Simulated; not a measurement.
## Offsets and T(E) for GeI2/CdI2

Wanted: offsets, T(E) and decay with thickness for GeI2/CdI2. The lead is GeI2 1T layers and the layer set into it CdI2 1T layers, on a common net of side 4.25 Å (+0.0 % and -0.7 % against typed lattice constants near PBE's). Layer spacings come from each crystal relaxed along the normal on that net, and the joins take the mean spacing. The first steps treat the bulk crystals alone.

Method: PBE+D3(BJ) DFT, plane waves, PAW files, in the first sound run; inputs show where later runs differ.

## Step 1: Set-up

It takes space group P-3m1 (No. 164, trigonal). Conventional cell: a = 4.250 Å, b = 4.250 Å, c = 6.860 Å, α = 90.00°, β = 90.00°, γ = 120.00°. Nearest to I lie 3 Cd at 3.00 Å. Nearest to Cd lie 6 I at 3.00 Å. Farther neighbours and most contacts between anions are not listed.

## Step 2: Relaxing along the normal, strain -0.007, crystal CdI2 1T layers

The crystal is held to the common net and relaxed along the normal.

The input, input.yaml:

```yaml
crystal:
  lattice:
    - [4.25, 0.0, 0.0]
    - [-2.125, 3.6806079661, 0.0]
    - [0.0, 0.0, 6.86]
  atoms:
    - { symbol: I, position: [0.3333333333, 0.6666666667, 0.0] }
    - { symbol: Cd, position: [0.0, 0.0, 0.250728863] }
    - { symbol: I, position: [0.6666666667, 0.3333333333, 0.5014577259] }
kpoints:
  mp_grid: { grid: [6, 6, 4] }
scf:
  occupations: { method: fixed }
  max_iter: 120
hamiltonian:
  xc: pbe
  dispersion: d3bj
output: {}
relax:
  f_tol: 0.01
  max_steps: 40
  cell: { fix: [a, b, angles] }
```

Launch:

```console
> dft run input.yaml --threads 4 --pin off --max-ram 10240MiB --backend cpu --events-out ev --progress --plain --runs-dir out
```

Numbers of over 12 decimals in the logs are rounded to 6 here.

The program printed:

```text
Engine: dft, aarch64-unknown-linux-gnu
Pseudopotentials: kind: paw
Pseudopotential: I, paw, valence charge 17, recommended cutoff 420 eV (normal), I.paw
Pseudopotential: Cd, paw, valence charge 20, recommended cutoff 420 eV (normal), Cd.paw
Functional definition: PBE
  parameter kappa = 0.804
  parameter beta = 0.066725
  exchange = pbe_x(kappa = kappa, mu = beta*pi^2/3)
  correlation = pbe_c(beta = beta)
Crystal: 3 atoms, lattice volume = 107.308 Å³
Basis set: ecut = 420 eV, 2081 PW (Γ), exchange–correlation on 60×60×96 points (8 copies of the dense FFT grid, shifted against one another)
Bands: 33, of which v1, the nominal top of the filled ones, is band 27 counted from 1 (26 counted from 0)
Symmetry: 12 space group operations
Space group: P-3m1 (ITA 164), of the structure as read, at distance tolerance 4.8e-5 Å
k-points: 24 of 144
Non-local potential: I, projectors of the file, l = 0: 2, l = 1: 2, l = 2: 2, l = 3: 2
Non-local potential: Cd, projectors of the file, l = 0: 3, l = 1: 2, l = 2: 2, l = 3: 1
PAW form: soft (Blöchl's): semilocal exchange-correlation on the pseudo side does not see the compensation charge
PAW one-centre angular grid: I, 590 points (default); XC on 64 Gauss nodes
PAW one-centre angular grid: Cd, 590 points (default); XC on 64 Gauss nodes
Initial density: superposition of atomic densities (neutral atoms: chi_scale 0, normalization atom), corrected by the library's trained network
Initial wavefunctions: pseudopotential atomic-orbital guess
Functional: x = pbe(κ = 0.804, μ = 0.219515), c = pbe(β = 0.066725)
SCF iter   1: F=—  HF=-23282.987738 eV  |F-HF|=—  |Δ(HF+E_count)|=         —  Δρ=5.90e-4  dr2=3.93e-4  ethr=1.77e-3  ⟨swp⟩=5.2  Hψ=2794  notcnv=0  defer=83
preconditioner: auto → Resta (q_TF=auto, 2.433 Å⁻¹)  ε∞=3.5  [insulator: Δε(μ)=2.372 eV  Ē_g=11.578 eV  n_scr=22 (ndim 8)  ℏωp=18.3 eV  f_vac=0.131  ε∞_Penn≈3.5]
SCF iter   2: F=—  HF=-23282.987989 eV  |F-HF|=—  |Δ(HF+E_count)|=   2.51e-4  Δρ=3.88e-4  dr2=3.68e-4  ethr=7.28e-7  ⟨swp⟩=3.0  Hψ=1919  notcnv=0  defer=94
SCF iter   3: F=—  HF=-23282.988052 eV  |F-HF|=—  |Δ(HF+E_count)|=   6.26e-5  Δρ=1.78e-4  dr2=3.24e-5  ethr=6.82e-7  ⟨swp⟩=2.0  Hψ=950  notcnv=0  defer=69
automatic band count: iteration 3 solves 32 bands in place of 33: the levels show a gap, and the empty bands left out lie too high to hold charge; the band table lists the bands solved (type scf.n_extra_bands for more)
SCF iter   4: F=—  HF=-23282.988072 eV  |F-HF|=—  |Δ(HF+E_count)|=   2.00e-5  Δρ=5.94e-5  dr2=5.57e-6  ethr=6.00e-8  ⟨swp⟩=2.0  Hψ=1214  notcnv=0  defer=67
SCF iter   5: F=—  HF=-23282.988079 eV  |F-HF|=—  |Δ(HF+E_count)|=   7.35e-6  Δρ=2.16e-5  dr2=1.21e-6  ethr=1.03e-8  ⟨swp⟩=2.0  Hψ=1215  notcnv=0  defer=68
SCF iter   6: F=—  HF=-23282.988080 eV  |F-HF|=—  |Δ(HF+E_count)|=   1.17e-6  Δρ=1.28e-5  dr2=3.01e-7  ethr=2.23e-9  ⟨swp⟩=2.0  Hψ=1005  notcnv=0  defer=68
SCF iter   7: F=-23282.988080 eV  HF=-23282.988081 eV  |F-HF|=6.24e-8  |Δ(HF+E_count)|=   8.34e-8  Δρ=5.29e-6  dr2=9.35e-8  ethr=1.85e-10  ⟨swp⟩=4.8  Hψ=2519  notcnv=0
SCF 1 converged in 7 iterations: F = -23282.988080 eV  dr2 = 9.35e-8
  greatest PAW one-centre occupation: 1.000 electrons in one spin orbital (limit 2), on the Cd atom at site 1 (counted from 0), in its partial waves of l = 0
relax step   1: F+E_penalty+E_count = -23282.98808049 eV  Δ(F+E_penalty+E_count) = +0.000e0 eV  max|allowed force component| = 4.950e-2 eV/Å  Δτ_max = 0.0000 Å  P = +0.011 GPa  Ω = 107.308 Å³  fix = [a, b, alpha, beta, gamma]  reactions: a -0.013, b -0.013 GPa  (7 SCF iters, dr2 threshold 1.00e-7 eV, accepted)
Crystal: 3 atoms, lattice volume = 106.735 Å³
Basis set: ecut = 420 eV, 2069 PW (Γ), exchange–correlation on 60×60×96 points (8 copies of the dense FFT grid, shifted against one another)
Initial density: handed on by an earlier stage of this run
Initial wavefunctions: those handed on with the density
iter 1 solved again at ethr=6.64e-6 eV; its pass at ethr=3.10e-3 eV (dr2=3.58e-3 eV) is discarded
SCF iter   1: F=—  HF=-23282.989549 eV  |F-HF|=—  |Δ(HF+E_count)|=         —  Δρ=1.45e-3  dr2=4.17e-3  ethr=6.64e-6  ⟨swp⟩=2.4  Hψ=3271  notcnv=0  defer=45
automatic band count: iteration 1 solves 31 bands in place of 33: the levels show a gap, and the empty bands left out lie too high to hold charge; the band table lists the bands solved (type scf.n_extra_bands for more)
preconditioner: auto → Resta (q_TF=auto, 2.435 Å⁻¹)  ε∞=3.9  [insulator: Δε(μ)=2.325 eV  Ē_g=10.727 eV  n_scr=22 (ndim 8)  ℏωp=18.3 eV  f_vac=0.124  ε∞_Penn≈3.9]
SCF iter   2: F=—  HF=-23282.988509 eV  |F-HF|=—  |Δ(HF+E_count)|=   1.04e-3  Δρ=5.23e-4  dr2=3.23e-4  ethr=6.64e-6  ⟨swp⟩=2.9  Hψ=1279  notcnv=0  defer=45
SCF iter   3: F=—  HF=-23282.988441 eV  |F-HF|=—  |Δ(HF+E_count)|=   6.74e-5  Δρ=2.06e-4  dr2=2.82e-5  ethr=5.97e-7  ⟨swp⟩=2.0  Hψ=1225  notcnv=0  defer=44
SCF iter   4: F=—  HF=-23282.988445 eV  |F-HF|=—  |Δ(HF+E_count)|=   3.47e-6  Δρ=5.01e-5  dr2=2.81e-6  ethr=5.23e-8  ⟨swp⟩=2.0  Hψ=1104  notcnv=0  defer=43
SCF iter   5: F=—  HF=-23282.988445 eV  |F-HF|=—  |Δ(HF+E_count)|=   4.49e-7  Δρ=1.79e-5  dr2=3.83e-7  ethr=5.20e-9  ⟨swp⟩=2.0  Hψ=1360  notcnv=0  defer=43
SCF iter   6: F=-23282.988446 eV  HF=-23282.988446 eV  |F-HF|=3.64e-8  |Δ(HF+E_count)|=   3.03e-7  Δρ=7.98e-6  dr2=6.07e-8  ethr=2.84e-10  ⟨swp⟩=5.0  Hψ=2502  notcnv=0
SCF 2 converged in 6 iterations: F = -23282.988446 eV  dr2 = 6.07e-8
relax step   2: F+E_penalty+E_count = -23282.98844575 eV  Δ(F+E_penalty+E_count) = -3.653e-4 eV  max|allowed force component| = 5.137e-2 eV/Å  Δτ_max = 0.0255 Å  P = -0.216 GPa  Ω = 106.735 Å³  energy of the carried Pulay correction = +9.841e-5 eV  fix = [a, b, alpha, beta, gamma]  reactions: a -0.207, b -0.207 GPa  (6 SCF iters, dr2 threshold 1.53e-7 eV, accepted)
Crystal: 3 atoms, lattice volume = 106.799 Å³
iter 1 solved again at ethr=7.67e-7 eV; its pass at ethr=3.10e-3 eV (dr2=4.14e-4 eV) is discarded
SCF iter   1: F=—  HF=-23282.989026 eV  |F-HF|=—  |Δ(HF+E_count)|=         —  Δρ=4.98e-4  dr2=4.65e-4  ethr=7.67e-7  ⟨swp⟩=2.8  Hψ=2800  notcnv=0  defer=45
automatic band count: iteration 1 solves 31 bands in place of 33: the levels show a gap, and the empty bands left out lie too high to hold charge; the band table lists the bands solved (type scf.n_extra_bands for more)
preconditioner: auto → Resta (q_TF=auto, 2.435 Å⁻¹)  ε∞=3.9  [insulator: Δε(μ)=2.353 eV  Ē_g=10.733 eV  n_scr=22 (ndim 8)  ℏωp=18.3 eV  f_vac=0.127  ε∞_Penn≈3.9]
SCF iter   2: F=—  HF=-23282.988916 eV  |F-HF|=—  |Δ(HF+E_count)|=   1.10e-4  Δρ=1.93e-4  dr2=4.35e-5  ethr=7.67e-7  ⟨swp⟩=2.0  Hψ=1225  notcnv=0  defer=45
SCF iter   3: F=—  HF=-23282.988899 eV  |F-HF|=—  |Δ(HF+E_count)|=   1.67e-5  Δρ=7.31e-5  dr2=3.91e-6  ethr=8.05e-8  ⟨swp⟩=2.0  Hψ=1200  notcnv=0  defer=45
SCF iter   4: F=—  HF=-23282.988899 eV  |F-HF|=—  |Δ(HF+E_count)|=   3.14e-7  Δρ=1.67e-5  dr2=3.36e-7  ethr=7.25e-9  ⟨swp⟩=2.0  Hψ=1065  notcnv=0  defer=45
SCF iter   5: F=-23282.988899 eV  HF=-23282.988899 eV  |F-HF|=2.18e-8  |Δ(HF+E_count)|=   4.71e-8  Δρ=6.88e-6  dr2=5.43e-8  ethr=3.05e-10  ⟨swp⟩=5.0  Hψ=2617  notcnv=0
SCF 3 converged in 5 iterations: F = -23282.988899 eV  dr2 = 5.43e-8
relax step   3: F+E_penalty+E_count = -23282.98889948 eV  Δ(F+E_penalty+E_count) = -4.537e-4 eV  max|allowed force component| = 4.214e-3 eV/Å  Δτ_max = 0.0094 Å  P = -0.089 GPa  Ω = 106.799 Å³  energy of the carried Pulay correction = +8.754e-5 eV  fix = [a, b, alpha, beta, gamma]  reactions: a -0.104, b -0.104 GPa  (5 SCF iters, dr2 threshold 1.65e-7 eV, accepted)
[...]
relax step   4: F+E_penalty+E_count = -23282.98894410 eV  Δ(F+E_penalty+E_count) = -4.462e-5 eV  max|allowed force component| = 4.624e-4 eV/Å  Δτ_max = 0.0007 Å  P = -0.065 GPa  Ω = 106.687 Å³  energy of the carried Pulay correction = +1.068e-4 eV  fix = [a, b, alpha, beta, gamma]  reactions: a -0.086, b -0.086 GPa  (5 SCF iters, dr2 threshold 8.82e-9 eV, accepted)
Initial wavefunctions: pseudopotential atomic-orbital guess (no wavefunctions were taken with the density)
iter 1 solved again at ethr=4.23e-7 eV; its pass at ethr=3.10e-3 eV (dr2=2.28e-4 eV) is discarded
SCF iter   1: F=—  HF=-23282.988847 eV  |F-HF|=—  |Δ(HF+E_count)|=         —  Δρ=9.88e-6  dr2=2.11e-8  ethr=4.23e-7  ⟨swp⟩=3.2  Hψ=4683  notcnv=0  defer=95
eigensolver tolerance schedule: the retry pair's looser diagonalisation over-reported the residual by 10793.46 of it (diagonalisation noise at an unbounded share of the residual, at the tolerance the schedule requests for it); recorded, not acted on — ethr = c·dr2/N_el stays at c = 1.0e-1
preconditioner: auto → Resta (q_TF=auto, 2.436 Å⁻¹)  ε∞=3.5  [insulator: Δε(μ)=2.356 eV  Ē_g=11.570 eV  n_scr=22 (ndim 8)  ℏωp=18.3 eV  f_vac=0.127  ε∞_Penn≈3.5]
SCF iter   2: F=—  HF=-23282.988846 eV  |F-HF|=—  |Δ(HF+E_count)|=   8.74e-7  Δρ=4.58e-6  dr2=5.05e-9  ethr=3.91e-11  ⟨swp⟩=3.3  Hψ=1597  notcnv=0  defer=91
SCF iter   3: F=—  HF=-23282.988846 eV  |F-HF|=—  |Δ(HF+E_count)|=   4.59e-9  Δρ=1.57e-6  dr2=5.64e-10  ethr=9.36e-12  ⟨swp⟩=2.0  Hψ=926  notcnv=0  defer=91
SCF iter   4: F=—  HF=-23282.988846 eV  |F-HF|=—  |Δ(HF+E_count)|=  7.86e-10  Δρ=1.53e-7  dr2=3.36e-11  ethr=1.05e-12  ⟨swp⟩=2.0  Hψ=1320  notcnv=0  defer=91
SCF iter   5: F=-23282.988846 eV  HF=-23282.988846 eV  |F-HF|=7.28e-12  |Δ(HF+E_count)|=  5.09e-11  Δρ=6.49e-8  dr2=7.35e-12  ethr=1.00e-12  ⟨swp⟩=6.0  Hψ=3267  notcnv=0
SCF 5 converged in 5 iterations: F = -23282.988846 eV  dr2 = 7.35e-12
relax step   5: F+E_penalty+E_count = -23282.98884575 eV  Δ(F+E_penalty+E_count) = +9.836e-5 eV  max|allowed force component| = 4.586e-4 eV/Å  Δτ_max = 0.0000 Å  P = -0.065 GPa  Ω = 106.687 Å³  fix = [a, b, alpha, beta, gamma]  reactions: a -0.086, b -0.086 GPa  stress off target by 2.23e-2 GPa on what of the cell is left free  SCF on the basis re-selected at this cell (its energy is not comparable with the rows above)  (5 SCF iters)
basis re-selected at this cell: Δ(F+E_penalty+E_count) = +9.836e-5 eV, ΔP = +0.000 GPa vs the last step (what re-selecting the basis moved, of the pressure what is left beyond the Pulay correction that the steps carried, after the strain that the cell walked since its last selection, with what the two solves' SCF thresholds leave and, on support functions, any second-order correction that the steps lacked; it is no m [...]
SCF converged after 5 iterations
Free energy (F): -23282.988846 eV
Harris-Foulkes:  -23282.988846 eV  (|F-HF|=7.28e-12)
Internal energy: -23282.988846 eV  (E = F + TS)
E sigma→0 (E₀):  -23282.988846 eV
Fermi energy:    6.274407 eV
--- Per-component energies (eV) ---
  E_band       = -1254.605690
  E_kinetic    = 882.134959
  E_local      = -8279.196633  (includes V_loc(G=0)·N_el)
  E_nonlocal   = -147.362378
  E_hartree    = 4070.986178
  E_xc         = -432.168597
  E_vxc        = -477.869150  (∫ρ·V_xc dr)
  E_paw        = -13716.452387  (= ΣΔE_a)
  E_vpaw       = -1374.284699  (= ΣTr[D̂ρ^β])
  E_aug_tail   = 0.000018  (compensation charges beyond the density's cutoff)
  E_ewald      = -5659.929407
  E_disp       = -1.000598  (pairwise vdW)
  E_smearing   = -0.000000  (= −TS)
  E_closure    = -0.000000  (closes the sum)
  Σ components = -23282.988846   (vs F -23282.988846, Δ=0.00e0)
--- Forces (eV/Å), atoms counted from 1 ---
  atom   1  I      0.00000000     0.00000000     0.00045864
  atom   2  Cd     0.00000000    -0.00000000     0.00000000
  atom   3  I      0.00000000    -0.00000000    -0.00045864
  max |Σ_I F_I| component: 4.63e-18 eV/Å
--- Stress (GPa, compression-positive) ---
       -0.085893       0.000000      -0.000000
        0.000000      -0.085893      -0.000000
       -0.000000      -0.000000      -0.022340
  P = ⅓ Tr σ = -0.0647 GPa (-0.647 kbar)
--- Relaxed structure (4 steps of the walk, 4 accepted, 1 SCFs on fresh bases) ---
  F+E_penalty+E_count = -23282.98884575 eV   max|allowed force component| = 4.586e-4 eV/Å   (the final SCF, on the basis selected at the relaxed cell)
  cell:  # Å, volume = 106.6870 Å³
    - [4.250000, 0, 0]
    - [-2.125000, 3.680608, 0]
    - [0, 0, 6.820290]
  atoms:
    - { symbol: I, position: [0.333333, 0.666667, -0.00245078] }
    - { symbol: Cd, position: [0, 0, 0.250729] }
    - { symbol: I, position: [0.666667, 0.333333, 0.503909] }
```

Wall time 4.3 s (4 threads of Arm Neoverse V2, shared host); peak memory 0.45 GiB.

Step by step:

| step | energy less that of the first step (eV) | largest force component (eV/Å) | pressure (GPa) | volume (Å³) |
| --- | --- | --- | --- | --- |
| 1 | 0.0000 | 0.0495 | 0.01 | 107.31 |
| 2 | -0.0004 | 0.0514 | -0.22 | 106.74 |
| 3 | -0.0008 | 0.0042 | -0.09 | 106.80 |
| 4 | -0.0009 | 0.0005 | -0.07 | 106.69 |
| 5* | -0.0008 | 0.0005 | -0.06 | 106.69 |

Relaxation steps marked * repeat the geometry before them on a plane-wave basis chosen anew for their cell, so energy and pressure can jump there.

The run keeps the 12 symmetry operations that it works with, so distortions that break them were not tested.

| conventional cell, symmetrised | before | after | change |
| --- | --- | --- | --- |
| a (Å) | 4.250 | 4.250 | +0.0 % |
| b (Å) | 4.250 | 4.250 | +0.0 % |
| c (Å) | 6.860 | 6.820 | -0.6 % |
| volume (Å³/atom) | 35.77 | 35.56 | -0.6 % |

The atoms that moved most (Å, as changes of fractional coordinates times the final cell):

| atom | dx | dy | dz | length |
| --- | --- | --- | --- | --- |
| I1 | 0.000 | 0.000 | -0.017 | 0.017 |
| I3 | 0.000 | 0.000 | 0.017 | 0.017 |

Final coordinates:

```xyz
3
Lattice="4.2500 0.0000 0.0000 -2.1250 3.6806 0.0000 0.0000 0.0000 6.8203" Properties=species:S:1:pos:R:3 pbc="T T T"
I     0.0000    2.4537   -0.0167
Cd    0.0000    0.0000    1.7100
I     2.1250    1.2269    3.4368
```

Numbers from this step:

```yaml
free_energy: -23282.9888 eV
fermi_energy: 6.274 eV
pressure: -0.06471 GPa
```

The relaxation ends with a largest force component of 4.6e-4 eV/Å.

## Step 3: Band edges, strain -0.007, crystal CdI2 1T layers

This step: PBE DFT, plane waves, PAW files.

The band edges of this cell are searched, off the mesh as well.

The input, input.yaml:

```yaml
crystal:
  lattice:
    - [4.25, 0.0, 0.0]
    - [-2.125, 3.6806079661, 0.0]
    - [0.0, 0.0, 6.820290063]
  atoms:
    - { symbol: I, position: [0.3333333333, 0.6666666667, -0.0024507819] }
    - { symbol: Cd, position: [0.0, 0.0, 0.250728863] }
    - { symbol: I, position: [0.6666666667, 0.3333333333, 0.5039085078] }
kpoints:
  mp_grid: { grid: [8, 8, 4] }
  band_path: { path: [VBM, CBM], npoints: 24 }
scf:
  occupations: { method: fixed }
  max_iter: 120
hamiltonian:
  xc: pbe
output:
  eigenvalues: true
checkpoint:
  write: CdI2.run
  compress: false
  write_wavefunctions: false
```

The program printed:

```text
[...]
Crystal: 3 atoms, lattice volume = 106.687 Å³
Basis set: ecut = 420 eV, 2069 PW (Γ)
Bands: 33, of which v1, the nominal top of the filled ones, is band 27 counted from 1 (26 counted from 0)
Symmetry: 12 space group operations
[...]
k-points: 35 of 256
[...]
SCF iter   1: F=—  HF=-23281.989089 eV  |F-HF|=—  |Δ(HF+E_count)|=         —  Δρ=5.95e-4  dr2=3.72e-4  ethr=1.77e-3  ⟨swp⟩=5.1  Hψ=4070  notcnv=0  defer=127
[...]
SCF iter   7: F=-23281.989467 eV  HF=-23281.989468 eV  |F-HF|=5.29e-8  |Δ(HF+E_count)|=   5.66e-8  Δρ=5.18e-6  dr2=8.17e-8  ethr=1.85e-10  ⟨swp⟩=11.6  Hψ=5496  notcnv=0
SCF 1 converged in 7 iterations: F = -23281.989467 eV  dr2 = 8.17e-8
[...]
NSCF: frozen V_eff on 34 k-points
[...]
SCF converged after 7 iterations
Free energy (F): -23281.989467 eV
[...]
Internal energy: -23281.989467 eV  (E = F + TS)
E sigma→0 (E₀):  -23281.989467 eV
Fermi energy:    6.290489 eV
[...]
--- Band table (eV; the first three rows and the last of 35) ---
  k-point 0: bands = [... 23 lower, 5.9818, 6.1055, 6.1055, 6.1660, 8.7157, 10.7502, 12.6424, 12.6424, ... 2 higher]
  k-point 1: bands = [... 23 lower, 5.8907, 5.8907, 6.2094, 6.2094, 9.3455, 10.7866, 12.5244, 12.5244, ... 2 higher]
  k-point 2: bands = [... 23 lower, 5.8391, 5.8391, 6.2738, 6.2738, 9.8924, 10.7922, 12.4175, 12.4175, ... 2 higher]
  k-point 34: bands = [... 23 lower, 3.8121, 4.2050, 5.9672, 6.0414, 9.5803, 11.7164, 11.9367, 13.3233, ... 2 higher]
```

Wall time 6.9 s (4 threads); peak memory 0.42 GiB; 25 s of CPU time.

Reading the cycles: dr2 is the Hartree energy of the density residual (eV), the measure of convergence; HF is the Harris–Foulkes estimate of the energy, which meets the free energy F at convergence.

This step gave:

| Quantity | Value |
| --- | --- |
| free energy | -23281.9895 eV |
| Fermi energy | 6.290 eV |
| gap on the k-mesh | 2.339 eV |
| gap on path | 2.294 eV, by band count; negative where bands overlap |
| edge places on path | 0, 0.7598 1/A along the path |

The electronic bands at the labelled points (eV, zero at the Fermi level (highest filled level under fixed occupations); v1 is the highest filled band, c1 the lowest empty one):

| point | v4 | v3 | v2 | v1 | c1 | c2 | c3 | c4 |
| --- | --- | --- | --- | --- | --- | --- | --- | --- |
| VBM | -0.78 | -0.67 | -0.23 | 0.00 | 3.30 | 4.98 | 5.93 | 6.37 |
| halfway | -1.67 | -1.15 | -0.35 | -0.10 | 3.02 | 5.19 | 6.57 | 6.75 |
| CBM | -1.35 | -1.32 | -0.58 | -0.42 | 2.30 | 5.06 | 6.12 | 6.71 |

The searched edges give 2.29 eV, under the 2.34 eV of the mesh, which misses an edge.

[end of part 1 of 4]

[Logs are printed without paths, hosts, clocks, repeated set-up lines and the standing remarks that a program may print on its own settings, such as how far it seeks lower states.]

[Hosts, paths, dates, database ids (printed as entryN), source tags and the programs' standing remarks are cut or masked in the printed files.]
